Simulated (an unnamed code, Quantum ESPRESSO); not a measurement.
**Au (001), fcc: biaxial strain and the free axis**

A thin film takes the in-plane lattice of its substrate and is free along the normal. How do the free axis and the stress follow the misfit? The strained cell has c along the film normal; unstrained it is a = 2.8852 Å, b = 2.8852 Å, c = 4.0803 Å, α = 90.00°, β = 90.00°, γ = 90.00°, with 2 atoms.

Calculated with Quantum ESPRESSO 7.5, PBEsol, GBRV 1.5 ultrasoft potentials, cutoff 680 eV, Fermi–Dirac smearing 0.05 eV, k-mesh 15×15×11, no spin polarisation, no spin-orbit coupling.

Relaxed positions at 0 %:

```csv
atom,x,y,z
Au,0.0000,0.0000,0.0000
Au,0.5000,0.5000,0.5000
```

```csv
ε∥ (%),a (Å),c (Å),ε⊥ (%),"σ (GPa, tension positive)"
−3,2.7986,4.2784,4.856,−4.25
−2,2.8275,4.2120,3.229,−2.45
−1,2.8563,4.1456,1.602,−0.93
0,2.8852,4.0793,−0.024,0.28
1,2.9140,4.0095,−1.735,0.91
3,2.9717,3.8654,−5.265,1.21
```

**Question.** A film of this kind shows the reflection with d = c/4 at 2θ = 102.879° (Cu Kα1, λ = 1.5406 Å). What are its in-plane strain and stress?

Least squares with y = y0 + y1 ε + y2 ε² (ε in %) gives ε⊥ = −0.043 + (−1.6830) ε + (−0.0185) ε² and σ = 0.21 + (0.916) ε + (−0.194) ε² GPa. The linear terms put the ratio of free to applied strain at −1.683 and the biaxial modulus at 92 GPa.

Bragg's law gives c = 4λ/(2 sin θ) = 3.9404 Å, so ε⊥ = −3.428 %. Solving the quadratic for the root near zero gives ε∥ = 1.97 % and σ = 1.26 GPa. The run was made at +2 % and its stress is 1.33 GPa.

For a cubic crystal strained in (001), ε⊥/ε∥ = −R with R = 2C12/C11, the modulus is C11 + C12 − 2C12²/C11 = C11(1 + R/2 − R²/2), so C11 = 215 GPa and C12 = 181 GPa.

The negative ε² term means that the crystal stiffens in compression and softens in tension.

The same fit over all rows at other levels or in other programs gives the strain ratio = −1.691 with PBEsol (unnamed code).

Measured cost of this study's runs, whether or not they are used above (cell relaxation, PBEsol, Au), on shared hosts:

| program | atoms | k-mesh | cutoff | hardware | runs | wall time |
| --- | --- | --- | --- | --- | --- | --- |
| unnamed code | 1 | 18×18×18 | 600 eV | 4 threads of Arm Neoverse V1 | 1 | 6.4 s |
| unnamed code | 2 | 15×15×11 | 600 eV | 4 threads of Arm Neoverse V1 | 7 | 11 to 22 s each |

[Logs are printed without paths, hosts, clocks, repeated set-up lines and the standing remarks that a program may print on its own settings, such as how far it seeks lower states.]
